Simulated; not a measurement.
**I(V) of Al(111) / 5.0 Å vacuum / Tc(0001)**

Do two unlike metals across vacuum rectify? Test case: Al(111) / 5.0 Å vacuum / Tc(0001).

Calculated with an electronic-structure code; plane-wave DFT, PBE, PAW files; density and current solved under bias between two reservoirs (Landauer), atoms on ideal sites; PAW set dft+soft_1.

## 1. The starting structure

The cell holds 23 atoms: 11 Al and 12 Tc. Its edges and angles: a = 2.862 Å, b = 2.862 Å, c = 64.536 Å, α = 90.0°, β = 90.0°, γ = 120.0°. It derives from Al and Tc. Regions: left lead, 11 atoms (11 Al); right lead, 12 atoms (12 Tc). Vacuum lies along c.

## 2. The bias sweep

The density is solved on a 8×8 mesh with one point along the slab's normal, since vacuum closes the cell; the transmission takes a finer 18×18 mesh, because tunnelling weighs small parts of the zone. The current is taken at 300 K, and the energy step of 0.036 eV resolves that Fermi function; the density is filled with the wider smearing of 0.1 eV, which the coarser mesh needs. The outer part of each lead acts as a reservoir. Both signs of the bias are run because the two electrodes differ.

File input.yaml:

```yaml
crystal:
  lattice:
    - [2.862347037, 0.0, 0.0]
    - [-1.4311735185, 2.4788652485, 0.0]
    - [0.0, 0.0, 64.5363091577]
  atoms:
    - { symbol: Al, position: [0.0, 0.0, 0.1084660727] }
    - { symbol: Al, position: [0.3333333333, 0.6666666667, 0.1446797422] }
    - { symbol: Al, position: [0.6666666667, 0.3333333333, 0.1808934116] }
    - { symbol: Al, position: [0.0, 0.0, 0.2171070811] }
    - { symbol: Al, position: [0.3333333333, 0.6666666667, 0.2533207506] }
    - { symbol: Al, position: [0.6666666667, 0.3333333333, 0.2895344201] }
    - { symbol: Al, position: [0.0, 0.0, 0.3257480896] }
    - { symbol: Al, position: [0.3333333333, 0.6666666667, 0.361961759] }
    - { symbol: Al, position: [0.6666666667, 0.3333333333, 0.3981754285] }
    - { symbol: Al, position: [0.0, 0.0, 0.434389098] }
    - { symbol: Al, position: [0.3333333333, 0.6666666667, 0.4706027675] }
    - { symbol: Tc, position: [0.3333333333, 0.6666666667, 0.5480785337] }
    - { symbol: Tc, position: [0.6666666667, 0.3333333333, 0.5793017513] }
    - { symbol: Tc, position: [0.3333333333, 0.6666666667, 0.6105249689] }
    - { symbol: Tc, position: [0.6666666667, 0.3333333333, 0.6417481865] }
    - { symbol: Tc, position: [0.3333333333, 0.6666666667, 0.6729714041] }
    - { symbol: Tc, position: [0.6666666667, 0.3333333333, 0.7041946217] }
    - { symbol: Tc, position: [0.3333333333, 0.6666666667, 0.7354178393] }
    - { symbol: Tc, position: [0.6666666667, 0.3333333333, 0.7666410569] }
    - { symbol: Tc, position: [0.3333333333, 0.6666666667, 0.7978642745] }
    - { symbol: Tc, position: [0.6666666667, 0.3333333333, 0.8290874921] }
    - { symbol: Tc, position: [0.3333333333, 0.6666666667, 0.8603107097] }
    - { symbol: Tc, position: [0.6666666667, 0.3333333333, 0.8915339273] }
kpoints:
  mp_grid: { grid: [8, 8, 1] }
hamiltonian:
  xc: pbe
  pseudopotentials: { kind: paw, paw: { Al: "soft_1/Al.paw" } }
scf:
  occupations: { method: fermi_dirac, width: 0.1 }
  max_iter: 80
output:
  current_voltage:
    leads: [[4, 5], [16, 18]]
    bias: [0.8, -0.8, 1.6, -1.6]
    kmesh: [18, 18]
    de: 0.036
    electrode_ends: [10, 11]
  write_potential: true
  write_density: true
  volumetric_format: npy
  elf: true
```

On the command line:

```bash
$ dft run input.yaml --threads 4 --pin off --max-ram 15360MiB --backend cpu --events-out ev --progress --plain --runs-dir out
```

Numbers of over 12 decimals in the logs are rounded to 6 here.

The program printed:

```text
Engine: dft, aarch64-unknown-linux-gnu
Pseudopotentials: kind: paw
Pseudopotential: Al, paw, valence charge 3, recommended cutoff 420 eV (normal), soft_1/Al.paw
Pseudopotential: Tc, paw, valence charge 15, recommended cutoff 500 eV (normal), Tc.paw
Functional definition: PBE
  parameter kappa = 0.804
  parameter beta = 0.066725
  exchange = pbe_x(kappa = kappa, mu = beta*pi^2/3)
  correlation = pbe_c(beta = beta)
Crystal: 23 atoms, lattice volume = 457.909 Å³
Basis set: ecut = 500 eV, 11539 PW (Γ)
Bands: 130, of which v1, the nominal top of the filled ones, is band 107 counted from 1 (106 counted from 0)
Symmetry: 6 space group operations
Space group: P3m1 (ITA 156), of the structure as read, at distance tolerance 7.7e-5 Å
k-points: 10 of 64 (time reversal used)
Non-local potential: Al, projectors of the file, l = 0: 2, l = 1: 2, l = 2: 1
Non-local potential: Tc, projectors of the file, l = 0: 3, l = 1: 3, l = 2: 2, l = 3: 2
PAW form: soft (Blöchl's): semilocal exchange-correlation on the pseudo side does not see the compensation charge
PAW one-centre angular grid: Al, 110 points (default); XC on 64 Gauss nodes
PAW one-centre angular grid: Tc, 590 points (default); XC on 64 Gauss nodes
Initial wavefunctions: pseudopotential atomic-orbital guess
Functional: x = pbe(κ = 0.804, μ = 0.219515), c = pbe(β = 0.066725)
SCF iter   1: F=—  HF=-70700.823449 eV  |F-HF|=—  |Δ(HF+E_count)|=         —  Δρ=5.12e-2  dr2=6.57e3  ethr=3.10e-3  ⟨swp⟩=8.9  Hψ=5981  notcnv=0
preconditioner: auto → LDOS  [metal: Δε(μ)=0.101 eV  Ē_g=4.912 eV  σ=0.100 eV  W_gap=0.24  n_scr=48 (ndim 8)  ℏωp=18.8 eV  f_vac=0.177  D(μ)=11.65/eV (n_scr^D=44)  β→1.0]
SCF iter   2: F=—  HF=-70689.502689 eV  |F-HF|=—  |Δ(HF+E_count)|=    1.13e1  Δρ=4.15e-2  dr2=2.05e3  ethr=3.10e-3  ⟨swp⟩=5.2  Hψ=3537  notcnv=0  defer=1
SCF iter   3: F=—  HF=-70685.088687 eV  |F-HF|=—  |Δ(HF+E_count)|=    4.41e0  Δρ=7.05e-3  dr2=1.52e1  ethr=3.10e-3  ⟨swp⟩=4.6  Hψ=2399  notcnv=0  defer=1
SCF iter   4: F=—  HF=-70684.980972 eV  |F-HF|=—  |Δ(HF+E_count)|=   1.08e-1  Δρ=1.92e-3  dr2=4.97e-1  ethr=3.10e-3  ⟨swp⟩=1.5  Hψ=1487  notcnv=0
SCF iter   5: F=—  HF=-70684.969378 eV  |F-HF|=—  |Δ(HF+E_count)|=   1.16e-2  Δρ=5.66e-4  dr2=2.53e-2  ethr=2.33e-4  ⟨swp⟩=2.0  Hψ=1852  notcnv=0
SCF iter   6: F=—  HF=-70684.967768 eV  |F-HF|=—  |Δ(HF+E_count)|=   1.61e-3  Δρ=1.15e-4  dr2=3.87e-4  ethr=1.19e-5  ⟨swp⟩=1.8  Hψ=1630  notcnv=0
SCF iter   7: F=—  HF=-70684.967803 eV  |F-HF|=—  |Δ(HF+E_count)|=   3.52e-5  Δρ=3.30e-5  dr2=8.36e-5  ethr=1.82e-7  ⟨swp⟩=2.3  Hψ=2231  notcnv=0
SCF iter   8: F=—  HF=-70684.967261 eV  |F-HF|=—  |Δ(HF+E_count)|=   5.42e-4  Δρ=8.17e-6  dr2=8.87e-6  ethr=3.93e-8  ⟨swp⟩=1.4  Hψ=1420  notcnv=0
SCF iter   9: F=—  HF=-70684.967261 eV  |F-HF|=—  |Δ(HF+E_count)|=   2.14e-7  Δρ=2.52e-6  dr2=8.02e-7  ethr=4.16e-9  ⟨swp⟩=1.9  Hψ=1498  notcnv=0
SCF iter  10: F=-70684.967261 eV  HF=-70684.967261 eV  |F-HF|=1.47e-8  |Δ(HF+E_count)|=   2.74e-8  Δρ=1.00e-6  dr2=1.92e-8  ethr=4.69e-11  ⟨swp⟩=10.6  Hψ=4303  notcnv=0
SCF 1 converged in 10 iterations: F = -70684.967261 eV  dr2 = 1.92e-8
  greatest PAW one-centre occupation: 0.990 electrons in one spin orbital (limit 2), on the Tc atom at site 19 (counted from 0), in its partial waves of l = 0
bias +0 V, iteration  1: dr2 2.85e-1 eV, mean Fermi level 10.6177 eV
bias +0 V, iteration  2: dr2 3.34e-3 eV, mean Fermi level 10.6201 eV
bias +0 V, iteration  3: dr2 1.04e-4 eV, mean Fermi level 10.6211 eV
bias +0 V, iteration  4: dr2 1.06e-5 eV, mean Fermi level 10.6211 eV
bias +0 V, iteration  5: dr2 1.10e-6 eV, mean Fermi level 10.6211 eV
bias +0 V, iteration  6: dr2 3.73e-8 eV, mean Fermi level 10.6211 eV
bias +0.8 V, iteration  1: dr2 7.05e2 eV, mean Fermi level 10.8248 eV
bias +0.8 V, iteration  2: dr2 1.03e1 eV, mean Fermi level 10.6291 eV
bias +0.8 V, iteration  3: dr2 2.18e-2 eV, mean Fermi level 10.6052 eV
bias +0.8 V, iteration  4: dr2 1.67e-3 eV, mean Fermi level 10.6056 eV
bias +0.8 V, iteration  5: dr2 1.63e-4 eV, mean Fermi level 10.6059 eV
bias +0.8 V, iteration  6: dr2 9.10e-6 eV, mean Fermi level 10.6061 eV
bias +0.8 V, iteration  7: dr2 1.03e-6 eV, mean Fermi level 10.6061 eV
bias +0.8 V, iteration  8: dr2 3.05e-8 eV, mean Fermi level 10.6061 eV
bias -0.8 V, iteration  1: dr2 6.84e-1 eV, mean Fermi level 10.6286 eV
bias -0.8 V, iteration  2: dr2 1.13e-2 eV, mean Fermi level 10.6291 eV
bias -0.8 V, iteration  3: dr2 5.14e-4 eV, mean Fermi level 10.6291 eV
bias -0.8 V, iteration  4: dr2 5.18e-5 eV, mean Fermi level 10.6292 eV
bias -0.8 V, iteration  5: dr2 6.65e-6 eV, mean Fermi level 10.6291 eV
bias -0.8 V, iteration  6: dr2 1.35e-6 eV, mean Fermi level 10.6290 eV
bias -0.8 V, iteration  7: dr2 8.81e-8 eV, mean Fermi level 10.6290 eV
bias +1.6 V, iteration  1: dr2 4.10e0 eV, mean Fermi level 10.5873 eV
bias +1.6 V, iteration  2: dr2 5.68e-1 eV, mean Fermi level 10.5935 eV
bias +1.6 V, iteration  3: dr2 1.40e-2 eV, mean Fermi level 10.5943 eV
bias +1.6 V, iteration  4: dr2 2.62e-3 eV, mean Fermi level 10.5951 eV
bias +1.6 V, iteration  5: dr2 6.27e-4 eV, mean Fermi level 10.5944 eV
bias +1.6 V, iteration  6: dr2 1.17e-4 eV, mean Fermi level 10.5941 eV
bias +1.6 V, iteration  7: dr2 3.41e-6 eV, mean Fermi level 10.5941 eV
bias +1.6 V, iteration  8: dr2 2.84e-7 eV, mean Fermi level 10.5941 eV
bias +1.6 V, iteration  9: dr2 8.35e-8 eV, mean Fermi level 10.5941 eV
bias -1.6 V, iteration  1: dr2 1.43e0 eV, mean Fermi level 10.6375 eV
bias -1.6 V, iteration  2: dr2 8.55e-2 eV, mean Fermi level 10.6353 eV
bias -1.6 V, iteration  3: dr2 3.11e-3 eV, mean Fermi level 10.6376 eV
bias -1.6 V, iteration  4: dr2 2.72e-4 eV, mean Fermi level 10.6373 eV
bias -1.6 V, iteration  5: dr2 6.64e-6 eV, mean Fermi level 10.6371 eV
bias -1.6 V, iteration  6: dr2 1.76e-6 eV, mean Fermi level 10.6372 eV
bias -1.6 V, iteration  7: dr2 2.97e-7 eV, mean Fermi level 10.6372 eV
bias -1.6 V, iteration  8: dr2 2.08e-8 eV, mean Fermi level 10.6372 eV
transmission: 150 of 1480 steps passed
transmission: 298 of 1480 steps passed
[...]
transmission: 1480 of 1480 steps passed
WARN: The output density's exchange-correlation potential varies sharply where the density is thin. Do not read a vacuum level from v_tot or v_xc, or from such a field of the output density. On a cell that repeats whose density bears no net charge and no dipole along the vacuum's axis use v_es (v_loc + v_h of the components); under efield.dipole_correction with no amplitude use v_es + v_field, which holds any externa [...]
SCF converged after 10 iterations
Free energy (F): -70684.967261 eV
Harris-Foulkes:  -70684.967261 eV  (|F-HF|=1.47e-8)
Internal energy: -70684.299371 eV  (E = F + TS)
E sigma→0 (E₀):  -70684.633316 eV
Entropy (-TS):   -0.667891 eV (-29.039 meV/atom)
Fermi energy:    10.611813 eV
--- Per-component energies (eV) ---
  E_band       = -2496.153963
  E_kinetic    = 7734.850320
  E_local      = -1286054.465795  (includes V_loc(G=0)·N_el)
  E_nonlocal   = 3544.005459
  E_hartree    = 638808.953141
  E_xc         = -3285.382184
  E_vxc        = -3856.090823  (∫ρ·V_xc dr)
  E_paw        = -44502.808967  (= ΣΔE_a)
  E_vpaw       = -1482.278592  (= ΣTr[D̂ρ^β])
  E_aug_tail   = -0.000302  (compensation charges beyond the density's cutoff)
  E_ewald      = 613070.548957
  E_smearing   = -0.667891  (= −TS)
  E_closure    = 0.000000  (closes the sum)
  Σ components = -70684.967261   (vs F -70684.967261, Δ=0.00e0)
--- Band table (eV; the first three rows and the last of 10) ---
  k-point 0: bands = [... 103 lower, 9.7660, 9.9110, 9.9547, 10.1502, 10.1502, 10.1550, 10.2857, 10.3336, ... 19 higher]
  k-point 1: bands = [... 103 lower, 9.9202, 10.0490, 10.0960, 10.2201, 10.2654, 10.2922, 10.4748, 10.6380, ... 19 higher]
  k-point 2: bands = [... 103 lower, 10.3716, 10.4121, 10.4169, 10.5669, 10.5711, 10.5865, 10.7895, 10.9837, ... 19 higher]
  k-point 9: bands = [... 103 lower, 9.9916, 10.0827, 10.3227, 10.3919, 10.4785, 10.4847, 10.6291, 10.6904, ... 19 higher]
--- Current–voltage curve ---
  leads      : [4, 5] from 7.00 to 30.37 and [16, 18] from 35.37 to 57.54 Å, reservoirs outside 21.87 and 43.43
  electrodes : end at 30.37 and 35.37 Å
  density    : 171 bands, filled at a thermal energy of 1.000e-1 eV; current at 300 K
  bias (V)   current (A)   every other point   every other energy   edges, levels   drop (V)   electrons moved   misfit (meV)   iterations
        +0      0.0000e0            0.0000e0             0.0000e0        0.0000e0     +0.000            0.00e0           47.7   6
      +0.8     5.0320e-6           4.2118e-6            5.0588e-6       5.8897e-9     +0.761           8.32e-3           60.1   8
      -0.8    -5.9581e-6          -5.8586e-6           -5.9762e-6       4.6203e-9     -0.764          -1.26e-2           44.3   7
      +1.6     1.1231e-5           9.4750e-6            1.1253e-5       4.4405e-8     +1.521           1.63e-2          103.4   9
      -1.6    -1.3303e-5          -1.2670e-5           -1.3318e-5       9.0901e-8     -1.517          -2.41e-2           41.5   8
  At 0 V the conductance is 5.6943e-6 S, 8.0254e13 S/m².
```

It took 19 min on 4 threads of Arm Neoverse V1, shared host; peak memory 2.8 GiB; 60 min of CPU time.

Numbers from this step:

```
free energy                               : -70684.9673 eV
energy at zero smearing                   : -70684.6333 eV
Fermi energy                              : 10.61 eV
conductance at 0 V                        : 8.03e13 S/m²
conductance at 0 V per cell               : 0.07349 G₀
current at 0.8 V                          : 5.03e-6 A
voltage drop at 0.8 V                     : 0.7612 V
current at -0.8 V                         : -5.96e-6 A
voltage drop at -0.8 V                    : -0.7640 V
current at 1.6 V                          : 1.12e-5 A
voltage drop at 1.6 V                     : 1.521 V
current at -1.6 V                         : -1.33e-5 A
voltage drop at -1.6 V                    : -1.517 V
cell area                                 : 7.095 Å²
I/V at the lowest positive bias, per cell : 0.08118 G₀
```

Cell area 7.095 Å². Current through one cell, I against bias:

```
bias (V)  current through one cell, I (μA)
   -1.60                             -13.3
   -0.80                             -5.96
    0.00                                 0
    0.80                              5.03
    1.60                              11.2
```

Curves for up to five of the biases; the window between the two Fermi levels is ±V/2. The transmission per spin, zone mean by energy, zero at the mean Fermi level; read off at these points:

```
energy (eV)     0 V   0.8 V  -0.8 V   1.6 V  -1.6 V
     -1.080       -       -       -  0.0427  0.0382
     -1.008       -       -       -  0.0358  0.0407
     -0.900       -       -       -  0.0518  0.0422
     -0.828       -       -       -  0.0485  0.0499
     -0.720       -       -       -  0.0420  0.0763
     -0.648       -  0.0499  0.0981  0.0400  0.0869
     -0.576       -  0.0686  0.0782  0.0435  0.0814
     -0.468       -  0.0626  0.0980  0.0568  0.0962
     -0.396       -  0.0545   0.147  0.0446  0.0869
     -0.288  0.0760  0.0593   0.115  0.0603  0.0958
     -0.216  0.0762  0.0623  0.0958  0.0468   0.104
     -0.180  0.0830  0.0886   0.113  0.0610   0.102
     -0.144  0.0751  0.0877  0.0898  0.0910   0.111
     -0.036  0.0661  0.0449  0.0871   0.104   0.165
      0.000  0.0701  0.0587  0.0697  0.0982   0.138
      0.036  0.0792  0.0618  0.0793   0.111   0.131
      0.144  0.0826  0.0898  0.0884   0.133   0.110
      0.180   0.107  0.0743  0.0957   0.135   0.112
      0.216  0.0919  0.0878  0.0952   0.132   0.106
      0.288  0.0649   0.112  0.0988   0.123   0.102
      0.396       -   0.119  0.0928   0.118  0.0900
      0.468       -   0.141  0.0756  0.0973   0.106
      0.576       -   0.134   0.112   0.123   0.115
      0.648       -   0.136  0.0803   0.131   0.125
      0.720       -       -       -   0.118   0.135
      0.828       -       -       -   0.108  0.0992
      0.900       -       -       -   0.122   0.132
      1.008       -       -       -   0.119   0.109
      1.080       -       -       -  0.0933  0.0794
```

The open channels of the leads at 0 V, zone mean by energy, zero at the Fermi level:

```csv
energy (eV),channels left,channels right
-0.288,1.24,1.73
-0.252,1.28,1.73
-0.216,1.28,1.94
-0.180,1.32,1.82
-0.144,1.35,1.84
-0.108,1.32,1.87
-0.072,1.32,1.87
-0.036,1.30,1.74
0.000,1.34,1.71
0.036,1.37,1.71
0.072,1.37,1.65
0.108,1.37,1.73
0.144,1.37,1.82
0.180,1.30,1.76
0.216,1.37,1.66
0.252,1.37,1.51
0.288,1.43,1.44
```

Table of Hartree potential energy less that at 0 V, planar mean by z:

```csv
z (Å),0.8 V (eV),-0.8 V (eV),1.6 V (eV),-1.6 V (eV)
0.0,-0.0271,0.0054,-0.0500,0.0170
2.5,0.164,-0.195,0.336,-0.380
5.0,0.344,-0.367,0.698,-0.732
7.5,0.384,-0.388,0.773,-0.779
10.0,0.382,-0.386,0.769,-0.777
12.5,0.379,-0.387,0.761,-0.772
15.0,0.376,-0.384,0.752,-0.766
17.5,0.374,-0.377,0.747,-0.749
20.0,0.371,-0.368,0.739,-0.731
22.5,0.368,-0.371,0.733,-0.736
25.0,0.368,-0.373,0.735,-0.739
27.5,0.369,-0.374,0.733,-0.735
30.0,0.368,-0.374,0.729,-0.736
32.5,0.216,-0.115,0.371,-0.229
35.0,-0.355,0.371,-0.716,0.721
37.5,-0.357,0.372,-0.691,0.730
40.0,-0.386,0.389,-0.774,0.764
42.5,-0.386,0.391,-0.778,0.773
45.0,-0.397,0.393,-0.795,0.783
47.5,-0.407,0.399,-0.808,0.796
50.0,-0.413,0.404,-0.822,0.809
52.5,-0.415,0.408,-0.827,0.816
55.0,-0.416,0.408,-0.828,0.817
57.5,-0.415,0.408,-0.827,0.817
60.0,-0.366,0.360,-0.733,0.720
62.5,-0.183,0.168,-0.364,0.340
```

Valence density in the ca plane at fractional y = 0.667, with atoms of Al and Tc within 0.2 Å of it. It is the smooth field of the valence electrons, not physical close to the nuclei.

Ten steps, logarithmic in the rise over the least value, from '0' (0.0 e/Å³) to '9' (7.0 e/Å³), each cell a mean:
```
22222222222222222210000001123333356643333333
22222222222222222210000001123333356653333333
22222222222222222211000001235654345543456543
22222222222222222221000001368986433434689864
22222222222222111221000001479997433334799974
22222222222222111221000001479997433334799974
22222222222222222221000001368986433334689864
22222222222222222211000001245654444443456543
```
Columns run along c (16.0 Å, from fractional 0.39 to 0.63 of the cell), rows up along a (2.9 Å). Atoms in or near the plane, at fractional coordinates: Al at (0.47, 0.33), Tc at (0.55, 0.33), Tc at (0.61, 0.33).

ELF in the ca plane at fractional y = 0.667, with atoms of Al and Tc within 0.2 Å of it. It is the smooth field of the valence electrons, not physical close to the nuclei.

Ten even steps from '0' (0.02) to '9' (0.72), each cell a mean:
```
67778888767766799974100012343333335533433343
67778888767766799974100013344333335533433343
78887667888777789985200011234543433333344433
88875445788887424897300000269985443343589853
88764334678886142598400000289596344443795873
88764234678886152498400000288487344443784873
88875445788887313797300000269995443343599953
78887667888777779985200011235543433333345433
```
Columns run along c (16.0 Å, from fractional 0.39 to 0.63 of the cell), rows up along a (2.9 Å). Atoms in or near the plane, at fractional coordinates: Al at (0.47, 0.33), Tc at (0.55, 0.33), Tc at (0.61, 0.33).

Electrostatic potential energy in the ca plane at fractional y = 0.667, with atoms of Al and Tc within 0.2 Å of it. With pseudopotentials it is smooth inside the atoms' cores, unlike the true potential.

Values in eV, 5 rows by 16 columns, each cell a mean:
```
  2   1   7  -2  10   9  12  14  15  14   9   9  -7   4   9   9
  5   5   9   2   9   2   8  14  15  12  -3   6   0   6  -3   5
 10  11  12  10   7   2   1  13  14   5 -76 -21  10   5 -73 -25
 11  12  12  11   6   7   1  13  14   3 -91 -31  11   5 -89 -35
  8   7  10   6   9  -2   5  14  15  10 -21   0   4   6 -21  -1
```
Columns run along c (16.0 Å, from fractional 0.39 to 0.63 of the cell; values clipped at the 3rd and 97th percentile), rows up along a (2.9 Å). Atoms in or near the plane, at fractional coordinates: Al at (0.47, 0.33), Tc at (0.55, 0.33), Tc at (0.61, 0.33).

The biased cycles converged, and the potential of a lead differs from one period to the next by at most 103 meV, more than the few hundredths of an eV wanted.

By hand: at 1.6 V the transmission averages 0.0901 per spin between −V/2 and V/2, so I ≈ G0 T V = 7.748×10⁻⁵ S × 0.0901 × 1.6 V = 1.1e-5 A, against 1.1e-5 A from the program's sum.

## 3. Slope of the curve

This step: plane-wave DFT, PBE, PAW files; density and current solved under bias between two reservoirs (Landauer), differences of the sweep; PAW set dft+soft_1.

dI/dV by differences against bias:

| bias (V) | dI/dV by differences (G0 a cell) |
| --- | --- |
| -1.200 | 0.118 |
| -0.400 | 0.0961 |
| 0.400 | 0.0812 |
| 1.200 | 0.100 |

Rectification, by row:

```
|V| (V)  I(+V) / |I(-V)|
    0.8           0.8446
    1.6           0.8442
```

## 4. What came out

```
conductance at 0 V        : 8.0e13 S/m²
current density at -1.6 V : -1.87e14 A/m²
current density at -0.8 V : -8.40e13 A/m²
current density at 0.8 V  : 7.09e13 A/m²
current density at 1.6 V  : 1.58e14 A/m²
voltage drop at 1.6 V     : 1.52 V
```

What this shows: The junction passes 1.6e14 A/m² at 1.6 V and has a conductance of 8.0e13 S/m² at 0 V. With 0.073 G0 per surface cell the junction lies between tunnelling and contact. 95.1 % of the bias falls between the cuts in the two leads at 1.6 V, the rest at the reservoirs. From 0.8 to 1.6 V in size, I/V changes by a factor of 1.1 on the positive branch (near linear) and 1.1 on the negative one (near linear). At ±1.6 V the current is 1.2 times larger when the upper lead has the higher Fermi level, and the half mesh gives the same sense (1.3). The leads' potential fails to repeat by up to 103 meV, more than the few hundredths of an eV wanted. On every other k-point the current differs by up to 16 % (at 0.8 V), so the mesh isn't converged. Tc(0001) is stretched by 4.5 % in plane to fit Al(111), at its own atomic volume.

[Logs are printed without paths, hosts, clocks, repeated set-up lines and the standing remarks that a program may print on its own settings, such as how far it seeks lower states.]

[Hosts, paths, dates, database ids (printed as entryN), source tags and the programs' standing remarks are cut or masked in the printed files.]
